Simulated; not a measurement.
# The 1T-NbTe2 monolayer between two gates, part 2 of 3

Aim: charge, voltage and capacitance of the 1T-NbTe2 monolayer in a field-effect set-up.

Plane-wave DFT, PBE-D3(BJ), built-in PAW.

So far. Step 2 (Relaxing the slab): The lattice constant a goes from 4.108 to 3.594 Å.

## Step 3: Gated layer, added electrons 0, start network

The slab is cut off from its images along the normal. A charged sheet stands for each gate, the layer takes the opposite charge, and a barrier ahead of the sheet keeps electrons from leaking to it. The uncharged case sets the zero; a dense mesh is needed because few carriers fill a small part of the zone.

The cell differs from the one that the last finished run ended in (c 37.554 → 37.056 Å).

The input, input.yaml:

```yaml
crystal:
  lattice:
    - [3.5935035154, 0.0, 0.0]
    - [-1.7967517577, 3.1120653329, 0.0]
    - [0.0, 0.0, 37.0558581778]
  atoms:
    - { symbol: Te, position: [0.6666666667, 0.3333333333, 0.4493216678] }
    - { symbol: Nb, position: [0.0, 0.0, 0.5] }
    - { symbol: Te, position: [0.3333333333, 0.6666666667, 0.5506783322] }
  periodic: [true, true, false]
  symmetry: { detect: true }
kpoints:
  mp_grid: { grid: [30, 30, 1] }
  band_path:
    path: [[0, 0, 0], [0.5, 0, 0], [0.33333333, 0.33333333, 0], [0, 0, 0]]
    npoints: 16
hamiltonian:
  xc: pbe
  dispersion: d3bj
scf:
  occupations: { method: fermi_dirac, width: 0.05 }
  convergence: { dr2_threshold: 1.0e-10 }
output:
  forces: true
  eigenvalues: true
  dos: { projected: true, e_range: [-3, 3], de: 0.01 }
  write_potential: true
  write_density: true
  volumetric_format: npy
  elf: true
external_charges:
  - { charge: 0, barrier: 10, axis: 3, height: 22.906, sigma: 0.25 }
  - { charge: 0, barrier: 10, axis: 3, height: 14.15, sigma: 0.25 }
```

Run with:

```
$ dft run input.yaml --threads 4 --pin off --max-ram 12288MiB --backend cpu --events-out ev --progress --plain --runs-dir out
```

Numbers of over 12 decimals in the logs are rounded to 6 here.

The program printed:

```text
[...]
Crystal: 3 atoms, lattice volume = 414.404 Å³
Basis set: ecut = 420 eV, 7983 PW (Γ), exchange–correlation on 50×50×500 points (8 copies of the dense FFT grid, shifted against one another)
Bands: 27, of which v1, the nominal top of the filled ones, is band 23 counted from 1 (22 counted from 0)
Symmetry: 6 space group operations
k-points: 91 of 900 (time reversal used)
[...]
SCF iter   1: F=—  HF=-18514.453523 eV  |F-HF|=—  |Δ(HF+E_count)|=         —  Δρ=1.54e-3  dr2=2.08e-2  ethr=1.77e-3  ⟨swp⟩=20.2  Hψ=20933  notcnv=0
[...]
SCF iter   9: F=-18514.450151 eV  HF=-18514.450151 eV  |F-HF|=1.91e-9  |Δ(HF+E_count)|=   9.36e-9  Δρ=7.00e-8  dr2=1.46e-11  ethr=1.00e-12  ⟨swp⟩=14.4  Hψ=24502  notcnv=0
SCF 1 converged in 9 iterations: F = -18514.450151 eV  dr2 = 1.46e-11
[...]
NSCF: frozen V_eff on 49 k-points
WARN: The output density's exchange-correlation potential varies sharply where the density is thin. Do not read a vacuum level from v_tot or v_xc, or from such a field of the output density. On a cell that repeats whose density bears no net charge and no dipole along the vacuum's axis use v_es (v_loc + v_h of the components); under efield.dipole_correction with no amplitude use v_es + v_field, which holds any externa [...]
SCF converged after 9 iterations
Free energy (F): -18514.450151 eV
[...]
Internal energy: -18514.430143 eV  (E = F + TS)
E sigma→0 (E₀):  -18514.440147 eV
Entropy (-TS):   -0.020008 eV (-6.669 meV/atom)
Fermi energy:    -4.104946 eV
[...]
--- Forces (eV/Å), atoms and charges each counted from 1 ---
  atom   1  Te     0.00000000     0.00000000     0.25588178
  atom   2  Nb     0.00000000    -0.00000000     0.00000275
  atom   3  Te    -0.00000000    -0.00000000    -0.25578003
  external charge   1     0.00000000     0.00000000     0.25438605
  external charge   2     0.00000000     0.00000000    -0.25449052
  max |Σ_I F_I| component, the external charges' with the atoms': 3.02e-8 eV/Å
--- Band table (eV; the first three rows and the last of 91) ---
  k-point 0: bands = [... 19 lower, -5.8990, -4.4017, -3.8752, -3.8752, -2.6989, -2.6989, -0.1880, -0.1880]
  k-point 1: bands = [... 19 lower, -5.8312, -4.4101, -3.9317, -3.9196, -2.7339, -2.6651, -0.2973, -0.2104]
  k-point 2: bands = [... 19 lower, -5.7158, -4.4576, -4.0843, -4.0340, -2.8107, -2.5826, -0.5646, -0.2708]
  k-point 90: bands = [... 19 lower, -7.1921, -6.6818, -6.6818, -3.0537, -3.0537, -2.5356, -0.8445, -0.8445]
```

The job ended after 37 s (4 threads of Arm Neoverse V2, shared host; peak memory 1.2 GiB).

This step gave:

```
energy at zero smearing                                                             : -18514.4401 eV
potential beyond the upper barrier and gate, less the barrier, from the Fermi level : 4.105 eV
```

Running mean over a fixed 2.5 Å (it still follows the layers) of the planar mean; beyond a gate it holds the 10 eV model barrier. Electron's electrostatic potential energy less the Fermi level against z:

| z (Å) | electron's electrostatic potential energy less the Fermi level (eV) |
| --- | --- |
| 4 | 14.1 |
| 5 | 14.1 |
| 6 | 14.1 |
| 7 | 14.1 |
| 8 | 14.1 |
| 9 | 14.1 |
| 10 | 14.1 |
| 11 | 14.1 |
| 12 | 14.1 |
| 13 | 13.4 |
| 14 | 9.58 |
| 15 | 3.81 |
| 16 | -0.0186 |
| 17 | -3.74 |
| 18 | -7.87 |
| 19 | -7.99 |
| 20 | -4.02 |
| 21 | -0.206 |
| 22 | 3.47 |
| 23 | 9.33 |
| 24 | 13.3 |
| 25 | 14.1 |
| 26 | 14.1 |
| 27 | 14.1 |
| 28 | 14.1 |
| 29 | 14.1 |
| 30 | 14.1 |
| 31 | 14.1 |
| 32 | 14.1 |
| 33 | 14.1 |

The density of states has structure finer than the step of the table below, so its rows give means over 0.1 eV, whole bins alone (the curve runs from -3 to 1.99 eV). Peaks (eV: height): -2.73: 4.17, -1.95: 8.04, -1.75: 7.52, -1.50: 4.72, -0.11: 4.99, 1.15: 7.22, 1.72: 7.68.

Table of density of states by energy, zero at the Fermi level; means over each step:

| energy (eV) | density of states (states/eV a cell) |
| --- | --- |
| -2.9 | 1.75 |
| -2.8 | 2.38 |
| -2.7 | 3.53 |
| -2.6 | 2.94 |
| -2.5 | 2.78 |
| -2.4 | 2.83 |
| -2.3 | 3.12 |
| -2.2 | 3.13 |
| -2.1 | 3.13 |
| -2.0 | 5.44 |
| -1.9 | 3.99 |
| -1.8 | 4.32 |
| -1.7 | 4.07 |
| -1.6 | 2.91 |
| -1.5 | 3.12 |
| -1.4 | 1.82 |
| -1.3 | 1.51 |
| -1.2 | 1.34 |
| -1.1 | 1.63 |
| -1.0 | 1.32 |
| -0.9 | 1.07 |
| -0.8 | 0.945 |
| -0.7 | 0.871 |
| -0.6 | 0.849 |
| -0.5 | 1.12 |
| -0.4 | 2.67 |
| -0.3 | 2.38 |
| -0.2 | 2.65 |
| -0.1 | 3.65 |
| 0.0 | 2.29 |
| 0.1 | 1.85 |
| 0.2 | 1.50 |
| 0.3 | 1.13 |
| 0.4 | 0.986 |
| 0.5 | 0.888 |
| 0.6 | 0.758 |
| 0.7 | 0.798 |
| 0.8 | 1.22 |
| 0.9 | 1.48 |
| 1.0 | 1.61 |
| 1.1 | 2.80 |
| 1.2 | 4.38 |
| 1.3 | 2.47 |
| 1.4 | 1.72 |
| 1.5 | 2.30 |
| 1.6 | 3.32 |
| 1.7 | 4.91 |
| 1.8 | 3.17 |
| 1.9 | 2.08 |

Projected DOS per atom over height of the atomic layer and energy from the Fermi level. Layers: Te Nb Te from below.

Ten even steps from '_' (0.15 states/eV) to '@' (2.73 states/eV), each cell a mean:
```
__##__
::@@::
__==__
::##::
__--__
__..__
__..__
__::__
__==__
..**..
..--..
__..__
__..__
__::__
......
--::--
--++--
++--++
------
::--::
------
::::::
```
Columns: height of the atomic layer (Å) from 16.6 to 20.4; rows upwards: energy from the Fermi level (eV) from -2.98 to 1.97.

Electronic bands along the path, in eV, zero at the Fermi level:

| point | band 19 | band 20 | band 21 | band 22 | band 23 | band 24 | band 25 | band 26 |
| --- | --- | --- | --- | --- | --- | --- | --- | --- |
| Γ | -1.79 | -1.79 | -0.30 | 0.23 | 0.23 | 1.41 | 1.41 | 3.92 |
| halfway | -2.88 | -1.78 | -1.54 | -0.53 | -0.52 | 1.19 | 1.74 | 2.74 |
| M | -3.26 | -2.23 | -1.98 | -1.07 | -0.41 | 1.80 | 2.13 | 3.64 |
| halfway | -3.08 | -2.78 | -2.46 | -2.06 | 0.17 | 1.70 | 1.99 | 2.65 |
| K | -4.21 | -3.09 | -2.58 | -2.58 | 1.05 | 1.05 | 1.57 | 3.26 |
| halfway | -3.21 | -2.20 | -1.84 | -1.20 | 0.18 | 0.88 | 1.78 | 2.50 |
| Γ | -1.79 | -1.79 | -0.30 | 0.23 | 0.23 | 1.41 | 1.41 | 3.92 |

Force by atom:

| atom | x (eV/Å) | y (eV/Å) | z (eV/Å) | size |
| --- | --- | --- | --- | --- |
| Te1 | 0.000 | 0.000 | 0.256 | 0.256 |
| Nb2 | 0.000 | 0.000 | 0.000 | 0.000 |
| Te3 | 0.000 | 0.000 | -0.256 | 0.256 |

Electrostatic potential energy in the ca plane at fractional y = 0.000, with atoms of Nb within 0.2 Å of it. With pseudopotentials it is smooth inside the atoms' cores, unlike the true potential.

Values in eV, 5 rows by 16 columns, each cell a mean:
```
 10  10  10  10   7   0  -1  -4 -33 -40  -6  -1   0   5  10  10
 10  10  10  10   7   0  -5  -8  -9 -11  -7  -6  -1   5  10  10
 10  10  10  10   7   0  -7 -13  -4  -3 -11 -10  -1   5  10  10
 10  10  10  10   7   0  -3  -6 -15 -18  -6  -4  -1   5  10  10
 10  10  10  10   7   0  -1  -4 -38 -44  -7  -1   0   5  10  10
```
Columns run along c (16.0 Å, from fractional 0.26 to 0.69 of the cell; values clipped at the 3rd and 97th percentile), rows up along a (3.6 Å). Atoms in or near the plane, at fractional coordinates: Nb at (0.50, 0.00).

ELF in the ca plane at fractional y = 0.000, with atoms of Nb within 0.2 Å of it. It is the smooth field of the valence electrons, not physical close to the nuclei.

Values, 5 rows by 16 columns, each cell a mean:
```
0.00 0.00 0.00 0.00 0.00 0.03 0.17 0.30 0.52 0.59 0.28 0.22 0.05 0.00 0.00 0.00
0.00 0.00 0.00 0.00 0.01 0.26 0.56 0.56 0.31 0.27 0.54 0.57 0.34 0.03 0.00 0.00
0.00 0.00 0.00 0.00 0.03 0.43 0.66 0.54 0.44 0.37 0.55 0.62 0.53 0.07 0.00 0.00
0.00 0.00 0.00 0.00 0.01 0.17 0.47 0.52 0.32 0.33 0.49 0.49 0.24 0.02 0.00 0.00
0.00 0.00 0.00 0.00 0.00 0.02 0.11 0.23 0.54 0.57 0.23 0.15 0.03 0.00 0.00 0.00
```
Columns run along c (16.0 Å, from fractional 0.26 to 0.69 of the cell), rows up along a (3.6 Å). Atoms in or near the plane, at fractional coordinates: Nb at (0.50, 0.00).

Valence density in the ca plane at fractional y = 0.000, with atoms of Nb within 0.2 Å of it. It is the smooth field of the valence electrons, not physical close to the nuclei.

Values in e/Å³, 5 rows by 16 columns, each cell a mean:
```
0.0 0.0 0.0 0.0 0.0 0.0 0.1 0.2 2.1 2.8 0.3 0.1 0.0 0.0 0.0 0.0
0.0 0.0 0.0 0.0 0.0 0.0 0.2 0.3 0.3 0.4 0.3 0.2 0.0 0.0 0.0 0.0
0.0 0.0 0.0 0.0 0.0 0.0 0.3 0.4 0.2 0.2 0.4 0.3 0.1 0.0 0.0 0.0
0.0 0.0 0.0 0.0 0.0 0.0 0.1 0.3 0.6 0.7 0.3 0.2 0.0 0.0 0.0 0.0
0.0 0.0 0.0 0.0 0.0 0.0 0.1 0.2 2.6 3.4 0.3 0.1 0.0 0.0 0.0 0.0
```
Columns run along c (16.0 Å, from fractional 0.26 to 0.69 of the cell), rows up along a (3.6 Å). Atoms in or near the plane, at fractional coordinates: Nb at (0.50, 0.00).

There is no gap.

## Step 4: Gated layer, added electrons 1×10¹³ per cm²

Changes to input.yaml since step 3:

```diff
@@ -11,2 +11,3 @@
   symmetry: { detect: true }
+total_charge: -0.011184
 kpoints:
@@ -25,3 +26,2 @@
   eigenvalues: true
-  dos: { projected: true, e_range: [-3, 3], de: 0.01 }
   write_potential: true
@@ -29,5 +29,6 @@
   volumetric_format: npy
-  elf: true
 external_charges:
   - { charge: 0, barrier: 10, axis: 3, height: 22.906, sigma: 0.25 }
+  - { charge: 0.005592, axis: 3, height: 24.406, sigma: 0.33 }
   - { charge: 0, barrier: 10, axis: 3, height: 14.15, sigma: 0.25 }
+  - { charge: 0.005592, axis: 3, height: 12.65, sigma: 0.33 }
```

The program printed:

```text
[...]
Crystal: 3 atoms, lattice volume = 414.404 Å³
Basis set: ecut = 420 eV, 7983 PW (Γ), exchange–correlation on 50×50×500 points (8 copies of the dense FFT grid, shifted against one another)
Bands: 28, of which v1, the nominal top of the filled ones, is band 23 counted from 1 (22 counted from 0)
Symmetry: 6 space group operations
k-points: 91 of 900 (time reversal used)
[...]
SCF iter   1: F=—  HF=-18515.291148 eV  |F-HF|=—  |Δ(HF+E_count)|=         —  Δρ=2.06e-2  dr2=2.86e0  ethr=3.10e-3  ⟨swp⟩=20.9  Hψ=22747  notcnv=0
[...]
SCF iter  10: F=-18514.494725 eV  HF=-18514.494725 eV  |F-HF|=1.68e-9  |Δ(HF+E_count)|=   4.51e-9  Δρ=1.10e-7  dr2=8.15e-11  ethr=1.00e-12  ⟨swp⟩=21.3  Hψ=23402  notcnv=0
SCF 1 converged in 10 iterations: F = -18514.494725 eV  dr2 = 8.15e-11
[...]
SCF converged after 10 iterations
Free energy (F): -18514.494725 eV
[...]
Internal energy: -18514.474956 eV  (E = F + TS)
E sigma→0 (E₀):  -18514.484841 eV
Entropy (-TS):   -0.019770 eV (-6.590 meV/atom)
Fermi energy:    -3.849539 eV
[...]
--- Forces (eV/Å), atoms and charges each counted from 1 ---
  atom   1  Te     0.00000000     0.00000000     0.26249695
  atom   2  Nb     0.00000000    -0.00000000     0.00000275
  atom   3  Te    -0.00000000    -0.00000000    -0.26239391
  external charge   1     0.00000000     0.00000000     0.25928124
  external charge   2     0.00000000     0.00000000    -0.00025131
  external charge   3     0.00000000     0.00000000    -0.25938679
  external charge   4     0.00000000     0.00000000     0.00025131
  max |Σ_I F_I| component, the external charges' with the atoms': 2.26e-7 eV/Å
--- Band table (eV; the first three rows and the last of 91) ---
  k-point 0: bands = [... 19 lower, -5.6452, -4.1546, -3.6204, -3.6204, -2.4487, -2.4487, 0.0619, 0.0619, ... 1 higher]
  k-point 1: bands = [... 19 lower, -5.5804, -4.1628, -3.6771, -3.6650, -2.4838, -2.4147, -0.0474, 0.0395, ... 1 higher]
  k-point 2: bands = [... 19 lower, -5.4679, -4.2093, -3.8310, -3.7797, -2.5608, -2.3319, -0.3151, -0.0208, ... 1 higher]
  k-point 90: bands = [... 19 lower, -6.9434, -6.4361, -6.4361, -2.8040, -2.8040, -2.2811, -0.5967, -0.5967, ... 1 higher]
```

The job ended after 39 s (4 threads; peak memory 1.2 GiB).

This step gave:

- energy at zero smearing: -18514.4848 eV
- potential beyond the upper barrier and gate, less the barrier, from the Fermi level: 3.850 eV

Electronic bands along the path, in eV, zero at the Fermi level:

| point | band 19 | band 20 | band 21 | band 22 | band 23 | band 24 | band 25 | band 26 |
| --- | --- | --- | --- | --- | --- | --- | --- | --- |
| Γ | -1.80 | -1.80 | -0.31 | 0.23 | 0.23 | 1.40 | 1.40 | 3.91 |
| halfway | -2.89 | -1.78 | -1.55 | -0.53 | -0.53 | 1.19 | 1.74 | 2.73 |
| M | -3.26 | -2.23 | -1.99 | -1.07 | -0.41 | 1.80 | 2.12 | 3.63 |
| halfway | -3.09 | -2.79 | -2.47 | -2.07 | 0.16 | 1.70 | 1.98 | 2.65 |
| K | -4.21 | -3.09 | -2.59 | -2.59 | 1.05 | 1.05 | 1.57 | 3.25 |
| halfway | -3.22 | -2.21 | -1.84 | -1.20 | 0.17 | 0.87 | 1.78 | 2.50 |
| Γ | -1.80 | -1.80 | -0.31 | 0.23 | 0.23 | 1.40 | 1.40 | 3.91 |

Force by atom:

| atom | x (eV/Å) | y (eV/Å) | z (eV/Å) | size |
| --- | --- | --- | --- | --- |
| Te1 | 0.000 | 0.000 | 0.262 | 0.262 |
| Nb2 | 0.000 | 0.000 | 0.000 | 0.000 |
| Te3 | 0.000 | 0.000 | -0.262 | 0.262 |

Against the uncharged case this takes +0.26 V.

## Step 5: Gated layer, added electrons 2×10¹³ per cm²

Changes to input.yaml since step 4:

```diff
@@ -11,3 +11,3 @@
   symmetry: { detect: true }
-total_charge: -0.011184
+total_charge: -0.022366
 kpoints:
@@ -31,4 +31,4 @@
   - { charge: 0, barrier: 10, axis: 3, height: 22.906, sigma: 0.25 }
-  - { charge: 0.005592, axis: 3, height: 24.406, sigma: 0.33 }
+  - { charge: 0.011183, axis: 3, height: 24.406, sigma: 0.33 }
   - { charge: 0, barrier: 10, axis: 3, height: 14.15, sigma: 0.25 }
-  - { charge: 0.005592, axis: 3, height: 12.65, sigma: 0.33 }
+  - { charge: 0.011183, axis: 3, height: 12.65, sigma: 0.33 }
```

The program printed:

```text
[...]
Crystal: 3 atoms, lattice volume = 414.404 Å³
Basis set: ecut = 420 eV, 7983 PW (Γ), exchange–correlation on 50×50×500 points (8 copies of the dense FFT grid, shifted against one another)
Bands: 28, of which v1, the nominal top of the filled ones, is band 23 counted from 1 (22 counted from 0)
Symmetry: 6 space group operations
k-points: 91 of 900 (time reversal used)
[...]
--- Band table (eV; the first three rows and the last of 91) ---
  k-point 0: bands = [... 19 lower, -5.3920, -3.9081, -3.3662, -3.3662, -2.1990, -2.1990, 0.3113, 0.3113, ... 1 higher]
  k-point 1: bands = [... 19 lower, -5.3300, -3.9162, -3.4232, -3.4109, -2.2343, -2.1649, 0.2018, 0.2889, ... 1 higher]
  k-point 2: bands = [... 19 lower, -5.2205, -3.9617, -3.5782, -3.5260, -2.3116, -2.0819, -0.0661, 0.2286, ... 1 higher]
  k-point 90: bands = [... 19 lower, -6.6954, -6.1910, -6.1910, -2.5548, -2.5548, -2.0272, -0.3495, -0.3495, ... 1 higher]
[key lines of the parts left out:]
SCF converged after 10 iterations
Free energy (F): -18514.536627 eV
Fermi energy:    -3.594667 eV
```

The job ended after 38 s (4 threads; peak memory 1.2 GiB).

Against the uncharged case this takes +0.51 V.

## Step 6: Gated layer, added electrons 4×10¹³ per cm²

Changes to input.yaml since step 5:

```diff
@@ -11,3 +11,3 @@
   symmetry: { detect: true }
-total_charge: -0.022366
+total_charge: -0.044732
 kpoints:
@@ -31,4 +31,4 @@
   - { charge: 0, barrier: 10, axis: 3, height: 22.906, sigma: 0.25 }
-  - { charge: 0.011183, axis: 3, height: 24.406, sigma: 0.33 }
+  - { charge: 0.022366, axis: 3, height: 24.406, sigma: 0.33 }
   - { charge: 0, barrier: 10, axis: 3, height: 14.15, sigma: 0.25 }
-  - { charge: 0.011183, axis: 3, height: 12.65, sigma: 0.33 }
+  - { charge: 0.022366, axis: 3, height: 12.65, sigma: 0.33 }
```

The program printed:

```text
[...]
Crystal: 3 atoms, lattice volume = 414.404 Å³
Basis set: ecut = 420 eV, 7983 PW (Γ), exchange–correlation on 50×50×500 points (8 copies of the dense FFT grid, shifted against one another)
Bands: 28, of which v1, the nominal top of the filled ones, is band 23 counted from 1 (22 counted from 0)
Symmetry: 6 space group operations
k-points: 91 of 900 (time reversal used)
[...]
--- Band table (eV; the first three rows and the last of 91) ---
  k-point 0: bands = [... 19 lower, -4.8874, -3.4170, -2.8595, -2.8595, -1.7014, -1.7014, 0.8084, 0.8084, ... 1 higher]
  k-point 1: bands = [... 19 lower, -4.8305, -3.4246, -2.9170, -2.9045, -1.7369, -1.6669, 0.6987, 0.7861, ... 1 higher]
  k-point 2: bands = [... 19 lower, -4.7270, -3.4683, -3.0744, -3.0203, -1.8147, -1.5833, 0.4300, 0.7259, ... 1 higher]
  k-point 90: bands = [... 19 lower, -6.2010, -5.7023, -5.7023, -2.0581, -2.0581, -1.5210, 0.1432, 0.1432, ... 1 higher]
[key lines of the parts left out:]
SCF converged after 10 iterations
Free energy (F): -18514.612466 eV
Fermi energy:    -3.086383 eV
```

Wall time 36 s (4 threads); peak memory 1.2 GiB; 2.4 min of CPU time.

Electronic bands along the path, in eV, zero at the Fermi level:

| point | band 19 | band 20 | band 21 | band 22 | band 23 | band 24 | band 25 | band 26 |
| --- | --- | --- | --- | --- | --- | --- | --- | --- |
| Γ | -1.80 | -1.80 | -0.33 | 0.23 | 0.23 | 1.39 | 1.39 | 3.89 |
| halfway | -2.90 | -1.79 | -1.59 | -0.55 | -0.53 | 1.16 | 1.73 | 2.70 |
| M | -3.29 | -2.24 | -2.03 | -1.09 | -0.43 | 1.80 | 2.11 | 3.61 |
| halfway | -3.11 | -2.81 | -2.49 | -2.09 | 0.15 | 1.69 | 1.97 | 2.63 |
| K | -4.23 | -3.11 | -2.62 | -2.62 | 1.03 | 1.03 | 1.57 | 3.23 |
| halfway | -3.23 | -2.23 | -1.85 | -1.23 | 0.16 | 0.85 | 1.76 | 2.48 |
| Γ | -1.80 | -1.80 | -0.33 | 0.23 | 0.23 | 1.39 | 1.39 | 3.89 |

Against the uncharged case this takes +1.02 V.

## Step 7: Gated layer, added electrons 7×10¹³ per cm²

Changes to input.yaml since step 6:

```diff
@@ -11,3 +11,3 @@
   symmetry: { detect: true }
-total_charge: -0.044732
+total_charge: -0.078282
 kpoints:
@@ -31,4 +31,4 @@
   - { charge: 0, barrier: 10, axis: 3, height: 22.906, sigma: 0.25 }
-  - { charge: 0.022366, axis: 3, height: 24.406, sigma: 0.33 }
+  - { charge: 0.039141, axis: 3, height: 24.406, sigma: 0.33 }
   - { charge: 0, barrier: 10, axis: 3, height: 14.15, sigma: 0.25 }
-  - { charge: 0.022366, axis: 3, height: 12.65, sigma: 0.33 }
+  - { charge: 0.039141, axis: 3, height: 12.65, sigma: 0.33 }
```

The program printed:

```text
[...]
Crystal: 3 atoms, lattice volume = 414.404 Å³
Basis set: ecut = 420 eV, 7983 PW (Γ), exchange–correlation on 50×50×500 points (8 copies of the dense FFT grid, shifted against one another)
Bands: 28, of which v1, the nominal top of the filled ones, is band 23 counted from 1 (22 counted from 0)
Symmetry: 6 space group operations
k-points: 91 of 900 (time reversal used)
[...]
--- Band table (eV; the first three rows and the last of 91) ---
  k-point 0: bands = [... 19 lower, -4.1347, -2.6849, -2.1038, -2.1038, -0.9591, -0.9591, 1.5499, 1.5499, ... 1 higher]
  k-point 1: bands = [... 19 lower, -4.0848, -2.6920, -2.1620, -2.1493, -0.9951, -0.9242, 1.4397, 1.5276, ... 1 higher]
  k-point 2: bands = [... 19 lower, -3.9900, -2.7328, -2.3230, -2.2661, -1.0737, -0.8397, 1.1699, 1.4675, ... 1 higher]
  k-point 90: bands = [... 19 lower, -5.4635, -4.9736, -4.9736, -1.3175, -1.3175, -0.7663, 0.8776, 0.8776, ... 1 higher]
[key lines of the parts left out:]
SCF converged after 10 iterations
Free energy (F): -18514.706380 eV
Fermi energy:    -2.327751 eV
```

Run time: 36 s. Hardware: 4 threads; peak memory 1.2 GiB; 2.4 min of CPU time.

Electronic bands along the path, in eV, zero at the Fermi level:

| point | band 19 | band 20 | band 21 | band 22 | band 23 | band 24 | band 25 | band 26 |
| --- | --- | --- | --- | --- | --- | --- | --- | --- |
| Γ | -1.81 | -1.81 | -0.36 | 0.22 | 0.22 | 1.37 | 1.37 | 3.88 |
| halfway | -2.91 | -1.79 | -1.63 | -0.56 | -0.54 | 1.14 | 1.71 | 2.67 |
| M | -3.32 | -2.25 | -2.07 | -1.10 | -0.45 | 1.80 | 2.09 | 3.60 |
| halfway | -3.14 | -2.82 | -2.51 | -2.12 | 0.13 | 1.68 | 1.96 | 2.60 |
| K | -4.24 | -3.14 | -2.65 | -2.65 | 1.01 | 1.01 | 1.56 | 3.21 |
| halfway | -3.24 | -2.25 | -1.86 | -1.25 | 0.14 | 0.83 | 1.75 | 2.46 |
| Γ | -1.81 | -1.81 | -0.36 | 0.22 | 0.22 | 1.37 | 1.37 | 3.88 |

Against the uncharged case this takes +1.78 V.

(Part 2 of 3 ends here.)

[Logs are printed without paths, hosts, clocks, repeated set-up lines and the standing remarks that a program may print on its own settings, such as how far it seeks lower states.]

[Hosts, paths, dates, database ids (printed as entryN), source tags and the programs' standing remarks are cut or masked in the printed files.]

[Maps of the electrostatic potential energy from the program leave out the sawtooth potential of an applied field or a dipole correction, so their vacuum need not be flat; planar profiles and work functions include it.]

[The density of states shown here was stored with 400 of the rows of the run's finer table, so its peaks can read low, often by over a quarter, or be missed, and its means over a window can be off by a tenth or more.]
